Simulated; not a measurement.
Computed results, one entry a study.

```json
{"subject": "(MgO)3(LiF)1 [001] superlattice, started as rocksalt type: relaxing the cell for a phonon run", "lattice_ang": [[2.1075, 2.1075, 0.0], [-2.1075, 2.1075, 0.0], [0.0, 0.0, 8.4669]], "atoms": [["F", 0.0, 0.0, 0.75], ["Li", 0.5, 0.5, 0.75], ["Mg", 0.0, 0.0, 0.9994], ["Mg", 0.5, 0.5, 0.25], ["Mg", 0.0, 0.0, 0.5006], ["O", 0.5, 0.5, 0.9954], ["O", 1.0, 1.0, 0.25], ["O", 0.5, 0.5, 0.5046]], "method": "DFT PBE, scalar-relativistic, plane waves, PAW", "program": "unnamed code", "settings_of_one_run": "cutoff 420 eV, 8×8×4 k-mesh, fixed occupations", "cost": "4 runs, 11 s in all on 8 threads of Arm Neoverse V2, shared host (the runs of this entry)", "notes": "The structure was built from a prototype and need not be the compound’s stable phase. The starting cell was built on a prototype and not taken from a measurement, so the phase need not exist.", "results": {"space_group_after_relaxation_within_0p01_a": "P4/mmm", "lattice_constant_a": "2.980 Å", "lattice_constant_b": "2.980 Å", "lattice_constant_c": "8.467 Å", "volume_per_atom": "9.40 Å³", "gap_on_the_k_mesh": "4.76 eV"}}
```

[Logs are printed without paths, hosts, clocks, repeated set-up lines and the standing remarks that a program may print on its own settings, such as how far it seeks lower states.]

[Hosts, paths, dates, database ids (printed as entryN), source tags and the programs' standing remarks are cut or masked in the printed files.]
